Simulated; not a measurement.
# How many bands does the GW gap of WTe2/WTe2/WTe2 (multilayer of trigonal-prismatic sheets) need?

Aim: see how the G0W0 gap of WTe2/WTe2/WTe2 (multilayer of trigonal-prismatic sheets) on PBEsol moves with empty bands and screening cutoff, and what each rung costs.

Program: an electronic-structure code. Level of theory: G0W0 on PBEsol, plane waves, PAW. Results are calculated unless marked as measured.

### 1. The structure

The cell holds 9 atoms: 3 W and 6 Te. Its edges and angles: a = 3.441 Å, b = 3.441 Å, c = 57.300 Å, α = 90.0°, β = 90.0°, γ = 120.0°. Regions: layer 1 (WTe2), 3 atoms (1 W and 2 Te); layer 2 (WTe2), 3 atoms (1 W and 2 Te); layer 3 (WTe2), 3 atoms (1 W and 2 Te). Vacuum lies along c.

The structure was relaxed with PBEsol-D3(BJ). The runs that relaxed it are not among those shown. Spin-orbit coupling is left out unless a step names it. The default PAW set here is soft_2. Its files were made with PBE. The Coulomb interaction is cut off across the vacuum.

### 2. 312 empty bands, screening to 38 eV

Now the one-shot GW correction: screening in the RPA, then the self-energy of the levels asked for.

input.yaml reads:

```yaml
crystal:
  lattice:
    - [3.4405640781, 0.0, 0.0]
    - [-1.720282039, 2.979615895, 0.0]
    - [0.0, 0.0, 57.3]
  atoms:
    - { symbol: W, position: [0.3333333333, 0.6666666667, 0.3832128411] }
    - { symbol: Te, position: [0.6666666667, 0.3333333333, 0.4151189316] }
    - { symbol: Te, position: [0.6666666667, 0.3333333333, 0.3513639983] }
    - { symbol: W, position: [0.6666666667, 0.3333333333, 0.5] }
    - { symbol: Te, position: [0.3333333333, 0.6666666667, 0.5318395953] }
    - { symbol: Te, position: [0.3333333333, 0.6666666667, 0.4681604047] }
    - { symbol: W, position: [0.3333333333, 0.6666666667, 0.6167871589] }
    - { symbol: Te, position: [0.6666666667, 0.3333333333, 0.6486360017] }
    - { symbol: Te, position: [0.6666666667, 0.3333333333, 0.5848810684] }
  periodic: [true, true, false]
kpoints:
  mp_grid: { grid: [9, 9, 1] }
hamiltonian:
  xc: pbesol
scf:
  occupations: { method: fixed }
gw:
  n_empty_bands: 312
  ecut_chi: 38
  qp_bands: [v3, c3]
  qp_kpoints: band_edges
  screening: { model: contour_deformation }
```

The run is started by

```
dft run input.yaml --threads 3 --pin off --max-ram 92160MiB --backend cuda --events-out ev --progress --plain --runs-dir out --devices 1 --max-vram 13GiB
```

Numbers of over 12 decimals in the logs are rounded to 6 here.

Log:

```text
GPUs: using 1 of 1 available (devices: 1).
Engine: dft, x86_64-unknown-linux-gnu
Pseudopotentials: kind: paw
Pseudopotential: W, paw, valence charge 14, recommended cutoff 420 eV (normal), W.paw
Pseudopotential: Te, paw, valence charge 16, recommended cutoff 420 eV (normal), Te.paw
Functional definition: PBEsol
  exchange = pbesol_x
  correlation = pbesol_c
device memory: the entry about to start is reckoned to put 5.5 GiB on a device that reports 66.9 GiB free (of which the cap on the GPU budget leaves the run 13.0 GiB)
GPU FFT provider: cuFFT
GPU libraries: cuBLAS 13.8.2, cuFFT 12.4.0, cuSOLVER 12.3.4
Crystal: 9 atoms, lattice volume = 587.414 Å³
Basis set: ecut = 420 eV, 11435 PW (Γ)
Bands: 83, of which v1, the nominal top of the filled ones, is band 69 counted from 1 (68 counted from 0)
Symmetry: 12 space group operations
Space group: P-6m2 (ITA 187), of the structure as read, at distance tolerance 8.4e-5 Å
k-points: 12 of 81 (time reversal used)
Non-local potential: W, projectors of the file, l = 0: 3, l = 1: 2, l = 2: 2, l = 3: 1
Non-local potential: Te, projectors of the file, l = 0: 2, l = 1: 2, l = 2: 2, l = 3: 2
PAW form: soft (Blöchl's): semilocal exchange-correlation on the pseudo side does not see the compensation charge
PAW frozen core: W, regenerated for the run's functional, and the local potential with it (the file was generated under x = pbe(κ = 0.804, μ = 0.219515), c = pbe(β = 0.066725))
PAW frozen core: Te, regenerated for the run's functional, and the local potential with it (the file was generated under x = pbe(κ = 0.804, μ = 0.219515), c = pbe(β = 0.066725))
PAW one-centre angular grid: W, 590 points (default); XC on 64 Gauss nodes
PAW one-centre angular grid: Te, 590 points (default); XC on 64 Gauss nodes
Initial density: superposition of atomic densities (neutral atoms: chi_scale 0, normalization atom), corrected by the library's trained network
Initial wavefunctions: pseudopotential atomic-orbital guess
GPU buffer pool allocated for 221184 grid points (all kernels)
GPU transforms: local potential and band sums: pruned to the plane-wave sphere, on 24×24×384
Functional: x = pbesol(κ = 0.804, μ = 0.123457), c = pbesol(β = 0.046)
SCF iter   1: F=—  HF=-72179.359179 eV  |F-HF|=—  |Δ(HF+E_count)|=         —  Δρ=2.93e-3  dr2=7.11e-2  ethr=1.77e-3  ⟨swp⟩=7.2  Hψ=4517  notcnv=0  defer=131
preconditioner: auto → Resta (q_TF=auto, 2.143 Å⁻¹)  ε∞=3.1  [insulator: Δε(μ)=0.805 eV  Ē_g=7.793 eV  n_scr=80 (ndim 8)  ℏωp=11.3 eV  f_vac=0.636  ε∞_Penn≈3.1  vacuum switching on, ρ_ref=4.4e-3 e/Å³]
SCF iter   2: F=—  HF=-72179.363807 eV  |F-HF|=—  |Δ(HF+E_count)|=   4.63e-3  Δρ=1.77e-3  dr2=1.28e-1  ethr=5.15e-5  ⟨swp⟩=5.5  Hψ=2424  notcnv=0  defer=144
SCF iter   3: F=—  HF=-72179.358579 eV  |F-HF|=—  |Δ(HF+E_count)|=   5.23e-3  Δρ=1.21e-3  dr2=2.59e-2  ethr=5.15e-5  ⟨swp⟩=4.4  Hψ=1398  notcnv=0  defer=142
SCF iter   4: F=—  HF=-72179.359051 eV  |F-HF|=—  |Δ(HF+E_count)|=   4.72e-4  Δρ=4.48e-4  dr2=3.19e-3  ethr=1.88e-5  ⟨swp⟩=3.0  Hψ=1416  notcnv=0  defer=141
SCF iter   5: F=—  HF=-72179.359279 eV  |F-HF|=—  |Δ(HF+E_count)|=   2.28e-4  Δρ=1.71e-4  dr2=6.18e-4  ethr=2.31e-6  ⟨swp⟩=3.0  Hψ=1475  notcnv=0  defer=142
SCF iter   6: F=—  HF=-72179.359273 eV  |F-HF|=—  |Δ(HF+E_count)|=   6.15e-6  Δρ=4.09e-5  dr2=1.68e-5  ethr=4.48e-7  ⟨swp⟩=3.0  Hψ=1460  notcnv=0  defer=140
SCF iter   7: F=—  HF=-72179.359287 eV  |F-HF|=—  |Δ(HF+E_count)|=   1.43e-5  Δρ=2.23e-5  dr2=1.01e-5  ethr=1.22e-8  ⟨swp⟩=3.9  Hψ=2282  notcnv=0  defer=136
SCF iter   8: F=—  HF=-72179.359290 eV  |F-HF|=—  |Δ(HF+E_count)|=   2.57e-6  Δρ=1.66e-5  dr2=5.17e-6  ethr=7.30e-9  ⟨swp⟩=2.9  Hψ=1392  notcnv=0  defer=136
SCF iter   9: F=—  HF=-72179.359290 eV  |F-HF|=—  |Δ(HF+E_count)|=   4.24e-7  Δρ=4.97e-6  dr2=3.62e-7  ethr=3.75e-9  ⟨swp⟩=3.0  Hψ=1439  notcnv=0  defer=136
SCF iter  10: F=-72179.359290 eV  HF=-72179.359290 eV  |F-HF|=2.08e-8  |Δ(HF+E_count)|=   7.48e-8  Δρ=1.75e-6  dr2=3.44e-8  ethr=7.25e-11  ⟨swp⟩=22.6  Hψ=6700  notcnv=0
SCF 1 converged in 10 iterations: F = -72179.359290 eV  dr2 = 3.44e-8
  greatest PAW one-centre occupation: 1.000 electrons in one spin orbital (limit 2), on the W atom at site 6 (counted from 0), in its partial waves of l = 0
device memory: the entry about to start is reckoned to put 6.4 GiB (of the 6.6 GiB reckoned in all, the device holds 0.2 GiB already) on a device that reports 73.0 GiB free (of which the cap on the GPU budget leaves the run 12.8 GiB)
NSCF: frozen V_eff on 12 k-points
the band table was solved once the SCF had ended and its energy, with any forces and stress, was formed, with the checks that follow a solve (5542 applications of the Hamiltonian). They found nothing against the state; the energy, forces and stress were not computed again (output.eigenvalues in the input reference)
device memory: the entry about to start is reckoned to put 8.0 GiB on a device that reports 71.0 GiB free (of which the cap on the GPU budget leaves the run 13.0 GiB)
NSCF: frozen V_eff on 12 k-points
G₀W₀ screening: q 1/12
[... further progress lines ...]
device memory: the entry about to start is reckoned to put 1.5 GiB on a device that reports 56.7 GiB free (of which the cap on the GPU budget leaves the run 13.0 GiB)
NSCF: frozen V_eff on 1 k-points
SCF converged after 10 iterations
Free energy (F): -72179.359290 eV
Harris-Foulkes:  -72179.359290 eV  (|F-HF|=2.08e-8)
Internal energy: -72179.359290 eV  (E = F + TS)
E sigma→0 (E₀):  -72179.359290 eV
Fermi energy:    -4.518911 eV
--- Per-component energies (eV) ---
  E_band       = -4224.429545
  E_kinetic    = 2452.594054
  E_local      = -1313165.607504  (includes V_loc(G=0)·N_el)
  E_nonlocal   = -1832.031721
  E_hartree    = 656169.998300
  E_xc         = -1542.405475
  E_vxc        = -1349.751612  (∫ρ·V_xc dr)
  E_paw        = -52820.960591  (= ΣΔE_a)
  E_vpaw       = -2669.464255  (= ΣTr[D̂ρ^β])
  E_aug_tail   = -0.001314  (compensation charges beyond the density's cutoff)
  E_ewald      = 638556.140693
  E_core_change = 2.914268  (= ΣΔE_core)
  E_smearing   = -0.000000  (= −TS)
  E_closure    = -0.000000  (closes the sum)
  Σ components = -72179.359290   (vs F -72179.359290, Δ=0.00e0)
--- Band table (eV; the first three rows and the last of 12) ---
  k-point 0: bands = [... 65 lower, -5.4343, -5.4343, -4.6036, -4.5189, -1.4427 (-1.4427°), -1.4427 (-1.4427°), -1.3888 (-1.3888°), -1.3888 (-1.3888°), ... 10 higher]
  k-point 1: bands = [... 65 lower, -5.5224, -5.5214, -4.7360, -4.6637, -1.9858, -1.9435, -1.9214, -1.9061, ... 10 higher]
  k-point 2: bands = [... 65 lower, -5.7822, -5.7266, -5.4884, -5.4100, -3.0800, -2.8922, -2.6435, -2.3665, ... 10 higher]
  k-point 11: bands = [... 65 lower, -6.6060, -4.9643, -4.7874, -4.5861, -3.3936, -3.3353, -3.3215, -3.3206, ... 10 higher]
  ° read free of the cell's end (the report's vacuum.weakly_bound_levels)
--- G₀W₀: contour deformation, 7 samples at zero and on the imaginary axis and 2 off it, 81 q-points, 312 empty bands' worth ---
  eigenvalues of the whole cell's RPA ε∞ on this k-mesh (on a slab, of 1 + 4πα/V) = 1.3238, 7.5382, 7.5382; static W/v taken at q = 0 is 0.254614
  bands read: the sum over 381 bands ends inside a degenerate multiplet in 1 slot, whose members it reads at an even weight; the widest, k=0: bands 381 to 382 (counted from 1) at 1/2 each
  gw.qp_kpoints: band_edges: 10 of 12 stored k-points solved, in 1 pass; an edge of the gap read off the rows below is read off those points alone
    valence top: of the k-points left out ik 5 came nearest to being solved in a further pass, in band 69 (counted from 1, as in the quasiparticle table): it holds the edge there only if its correction is more favourable than any solved in that band by at least 0.518 eV; those differ by 0.166 eV
    conduction bottom: of the k-points left out ik 2 came nearest to being solved in a further pass, in band 70 (counted from 1, as in the quasiparticle table): it holds the edge there only if its correction is more favourable than any solved in that band by at least 0.555 eV; those differ by 0.191 eV
    ik  band        ε_KS         Σx   Σc(E_QP)       V_xc       Z   E_QP_lin       E_QP  E_QP is
     0    67     -5.4343   -19.7649     1.3701   -18.8848  0.7488    -4.9485    -4.9442  root
     0    68     -4.6036   -17.6055     1.0550   -16.9446  0.7638    -4.2119    -4.2096  root
     0    69     -4.5189   -18.4440     0.7657   -18.1718  0.7553    -4.0286    -4.0254  root
     0    70     -1.4427   -12.7847    -3.4318   -17.0650  0.7512    -0.5691    -0.5941  root
     0    71     -1.4427   -12.7847    -3.4318   -17.0650  0.7512    -0.5691    -0.5941  root
     0    72     -1.3888   -12.7724    -3.4509   -17.0612  0.7447    -0.5266    -0.5509  root
     1    67     -5.5214   -17.9449     1.4948   -16.7483  0.7496    -5.2249    -5.2232  root
     1    68     -4.7360   -18.3056     0.9262   -17.8400  0.7555    -4.2785    -4.2754  root
     1    69     -4.6637   -17.4302     1.1670   -16.6361  0.7679    -4.2929    -4.2908  root
     1    70     -1.9858   -12.6828    -3.4603   -16.9328  0.7432    -1.1743    -1.1961  root
     1    71     -1.9435   -12.6485    -3.4461   -16.9144  0.7471    -1.0989    -1.1237  root
     1    72     -1.9214   -12.7319    -3.4530   -16.9975  0.7461    -1.0839    -1.1088  root
     3    67     -5.4526   -17.6544     1.5751   -16.3967  0.7548    -5.1373    -5.1352  root
     3    68     -5.3163   -17.8615     1.4940   -16.7021  0.7518    -4.9838    -4.9816  root
     3    69     -5.2272   -18.0139     1.4218   -16.9584  0.7549    -4.8634    -4.8610  root
     3    70     -3.2051   -13.6044    -3.3919   -17.7634  0.7476    -2.4205    -2.4381  root
     3    71     -3.0020   -13.4389    -3.4697   -17.6788  0.7435    -2.2115    -2.2317  root
     3    72     -2.7478   -13.4303    -3.5558   -17.7659  0.7436    -1.9474    -1.9680  root
     4    67     -5.2620   -16.6731     1.5299   -15.4057  0.7663    -5.0008    -4.9995  root
     4    68     -5.0476   -16.8678     1.4481   -15.7065  0.7647    -4.7623    -4.7607  root
     4    69     -4.8819   -17.0411     1.3739   -15.9951  0.7693    -4.5558    -4.5540  root
     4    70     -2.7923   -13.5515    -3.6732   -17.9931  0.7403    -2.0032    -2.0239  root
     4    71     -2.7161   -15.9875    -3.7965   -20.6757  0.7264    -1.7950    -1.8244  root
     4    72     -2.6705   -15.9115    -3.8005   -20.6064  0.7231    -1.7444    -1.7761  root
[...]
10    71     -3.1292   -12.9355    -3.2315   -16.8823  0.7575    -2.4002    -2.4139  root
    10    72     -2.9274   -14.3689    -3.4851   -18.6591  0.7380    -2.0996    -2.1224  root
    11    67     -4.9643   -16.8709     0.7098   -16.4946  0.7452    -4.6327    -4.6309  root
    11    68     -4.7874   -17.1264     0.5914   -16.8983  0.7430    -4.4261    -4.4241  root
    11    69     -4.5861   -17.5869     0.4765   -17.5486  0.7454    -4.1504    -4.1479  root
    11    70     -3.3936   -12.4004    -3.0849   -16.1491  0.7635    -2.7198    -2.7298  root
    11    71     -3.3353   -15.0074    -3.3366   -19.1950  0.7437    -2.4646    -2.4842  root
    11    72     -3.3215   -15.0050    -3.3498   -19.2138  0.7379    -2.4410    -2.4625  root
```

It took 2.2 min on 1 × NVIDIA H100 80GB HBM3 (shared by 6 runs) with 3 threads of AMD EPYC 7R13 (Zen 3), shared host; peak memory 2.5 GiB.

In the SCF lines HF is the Harris–Foulkes energy and dr2 the Hartree energy of the density residual, in eV; the loop may stop once dr2 is under the threshold and the program's other checks hold. Hψ counts applications of the Hamiltonian.

Numbers from this step:

- bands summed: 381
- plane waves in the screening matrix: 315
- q-points in the mesh: 81
- G0W0 gap on the mesh: 1.054 eV
- k of the valence top: 0, 0, 0
- k of the conduction bottom: 0.2222, 0.2222, 0
- starting gap on the mesh: 0.8358 eV
- Z at the valence top: 0.7553
- Z at the conduction bottom: 0.7559
- least direct G0W0 gap on the computed points: 1.418 eV

The gap on the mesh goes from 0.84 eV to 1.05 eV, a correction of +0.22 eV. Between the two edge states, bare exchange in place of the xc potential would open the gap by 3.91 eV, and correlation takes back 3.69 eV.

### 3. 781 empty bands, screening to 70 eV

Bands and screening cutoff are moved together, since each hides the error of the other.

Changes to input.yaml since step 2:

```diff
@@ -22,5 +22,6 @@
   occupations: { method: fixed }
+  convergence: { dr2_threshold: 1.0e-10 }
 gw:
-  n_empty_bands: 312
-  ecut_chi: 38
+  n_empty_bands: 781
+  ecut_chi: 70.0
   qp_bands: [v3, c3]
```

Log:

```text
GPUs: using 1 of 1 available (devices: 1).
[...]
GPU FFT provider: cuFFT
GPU libraries: cuBLAS 13.8.2, cuFFT 12.4.0, cuSOLVER 12.3.4
Crystal: 9 atoms, lattice volume = 587.414 Å³
Basis set: ecut = 420 eV, 11435 PW (Γ)
Bands: 83, of which v1, the nominal top of the filled ones, is band 69 counted from 1 (68 counted from 0)
Symmetry: 12 space group operations
[...]
k-points: 12 of 81 (time reversal used)
[...]
GPU buffer pool allocated for 221184 grid points (all kernels)
[...]
SCF iter   1: F=—  HF=-72179.359179 eV  |F-HF|=—  |Δ(HF+E_count)|=         —  Δρ=2.93e-3  dr2=7.11e-2  ethr=1.77e-3  ⟨swp⟩=7.2  Hψ=4517  notcnv=0  defer=131
[...]
SCF iter  13: F=-72179.359290 eV  HF=-72179.359290 eV  |F-HF|=6.84e-10  |Δ(HF+E_count)|=   1.02e-9  Δρ=4.87e-8  dr2=5.64e-11  ethr=1.00e-12  ⟨swp⟩=21.2  Hψ=7166  notcnv=0
SCF 1 converged in 13 iterations: F = -72179.359290 eV  dr2 = 5.64e-11
[...]
NSCF: frozen V_eff on 12 k-points
[...]
WARN: eigensolver did not converge (k=0): 2 band(s) unlocked after 6 eigensolves, warm-restarted (20 sweeps on the last) at ethr=1.55e-11 eV (storage-precision floor; scheduled 1.00e-12 eV) (lowest unlocked band 853, counted from 0; max residual 2.31e-4 eV among the unlocked bands, 2.31e-4 eV over every band; other slots of this pass that fall short are told together in one closing line; warning suppressed until the next SCF loop or pass starts)
G₀W₀ screening: q 1/12
[... further progress lines ...]
[...]
SCF converged after 13 iterations
[...]
band pass: the eigensolver left bands unlocked in 1 slot; of largest residual, k=0: 1 band unlocked, the lowest band 854 (counted from 1), max residual 2.31e-4 eV over all its bands; `*` marks the rows of those k-points, and any row can be off: every row's sums read bands of every k-point
[...]
0    67     -5.4337   -19.7649     1.0013   -18.8849  0.7411    -5.3128    -5.3125  root *
     0    68     -4.6030   -17.6055     0.6767   -16.9446  0.7568    -4.5873    -4.5873  root *
     0    69     -4.5184   -18.4440     0.3967   -18.1718  0.7474    -4.3941    -4.3938  root *
     0    70     -1.4421   -12.7847    -3.8163   -17.0650  0.7431    -0.9714    -0.9782  root *
     0    71     -1.4421   -12.7847    -3.8163   -17.0650  0.7431    -0.9714    -0.9782  root *
     0    72     -1.3882   -12.7723    -3.8363   -17.0612  0.7362    -0.9297    -0.9358  root *
     1    67     -5.5208   -17.9450     1.1554   -16.7484  0.7427    -5.5620    -5.5620  root
     1    68     -4.7354   -18.3056     0.5605   -17.8400  0.7479    -4.6406    -4.6404  root
     1    69     -4.6631   -17.4302     0.7817   -16.6361  0.7611    -4.6755    -4.6755  root
     1    70     -1.9853   -12.6826    -3.8129   -16.9326  0.7355    -1.5413    -1.5481  root
     1    71     -1.9430   -12.6482    -3.7924   -16.9141  0.7398    -1.4618    -1.4696  root
     1    72     -1.9208   -12.7320    -3.8028   -16.9976  0.7386    -1.4505    -1.4581  root
     3    67     -5.4521   -17.6544     1.2117   -16.3967  0.7477    -5.4980    -5.4979  root
     3    68     -5.3157   -17.8615     1.1270   -16.7022  0.7447    -5.3480    -5.3480  root
[...]
11    69     -4.5856   -17.5869     0.1457   -17.5486  0.7379    -4.4783    -4.4781  root
    11    70     -3.3930   -12.4004    -3.3601   -16.1491  0.7579    -3.0014    -3.0044  root
    11    71     -3.3347   -15.0074    -3.6821   -19.1950  0.7343    -2.8233    -2.8292  root
    11    72     -3.3209   -15.0050    -3.6919   -19.2138  0.7286    -2.7974    -2.8041  root
[key lines of the parts left out:]
Free energy (F): -72179.359290 eV
Fermi energy:    -4.518360 eV
```

Run time: 3.4 min. Hardware: 1 × NVIDIA H100 80GB HBM3 (shared by 6 runs) with 3 threads; peak memory 4.8 GiB.

This step gave:

| Quantity | Value |
| --- | --- |
| bands summed | 850 |
| plane waves in the screening matrix | 817 |
| q-points in the mesh | 81 |
| G0W0 gap on the mesh | 1.119 eV |
| k of the valence top | 0, 0, 0 |
| k of the conduction bottom | 0.2222, 0.2222, 0 |
| starting gap on the mesh | 0.8358 eV |
| Z at the valence top | 0.7474 |
| Z at the conduction bottom | 0.7488 |
| least direct G0W0 gap on the computed points | 1.474 eV |

Against the run with 9×9×1 mesh, 312 empty bands, screening to 38 eV, the gap moves by +0.06 eV.

### 4. Side by side

Times are wall times on 1 × NVIDIA H100 80GB HBM3 (shared by 6 runs) with 3 threads of AMD EPYC 7R13 (Zen 3), shared host, good to a factor of about two.

```csv
mesh,files,frequency,bands summed,cutoff (eV),start (eV),G0W0 (eV),time,host memory (GiB)
9×9×1,default PAW,contour deformation,381,38,0.836,1.054,2.2 min,2.5
9×9×1,default PAW,contour deformation,850,70,0.836,1.119,3.4 min,4.8
```

How the two edges are built up, in eV (the quasiparticle level is the starting level plus Σx plus Σc less Vxc):

```csv
run,edge,start,Σx,Σc,Vxc,Z,QP
381 bands,valence top,-4.52,-18.44,0.77,-18.17,0.76,-4.03
381 bands,conduction bottom,-3.68,-13.56,-2.92,-17.20,0.76,-2.97
850 bands,valence top,-4.52,-18.44,0.40,-18.17,0.75,-4.39
850 bands,conduction bottom,-3.68,-13.56,-3.23,-17.20,0.75,-3.27
```

### 5. Results

```json
{
  "381 bands, 38 eV": "1.054 eV",
  "850 bands, 70 eV": "1.119 eV",
  "estimated limit in bands and cutoff": "1.17 eV",
  "mesh and start": "9×9×1, PBEsol"
}
```

**Reading.** A line in one over the bands through the two rungs gives 1.17 eV, +0.05 eV from the top rung; with two points alone it is an unchecked estimate. The rungs stand 0.12 eV (381 bands) and 0.05 eV (850 bands) from it. From 381 to 850 bands the gap moves by +0.06 eV. Σc changes by −0.37 eV at the valence top and −0.30 eV at the conduction bottom, so the levels themselves move more than the gap between them. The 9×9×1 mesh misses a band edge: over a band path and its finer mesh (run apart) the PBEsol gap is 0.72 eV, so the G0W0 gap over the zone may lie about 0.11 eV below its value on the mesh. The mesh in the plane is coarse for a sheet; gap and any exciton binding can still move on denser ones. The many-body steps are scalar-relativistic: spin-orbit coupling is not in them.

[Paths, hosts, dates, memory and timing lines, banners, echoed tables and standing remarks are left out of the program output.]

[Logs are printed without paths, hosts, clocks, repeated set-up lines and the standing remarks that a program may print on its own settings, such as how far it seeks lower states.]

[Runs of the session that timed out or met a known fault of the program may be left out.]

[Cells called generated may have been cut or substituted from an entry of the Crystallography Open Database or the Materials Project.]

[Hosts, paths, dates, database ids (printed as entryN), source tags and the programs' standing remarks are cut or masked in the printed files.]
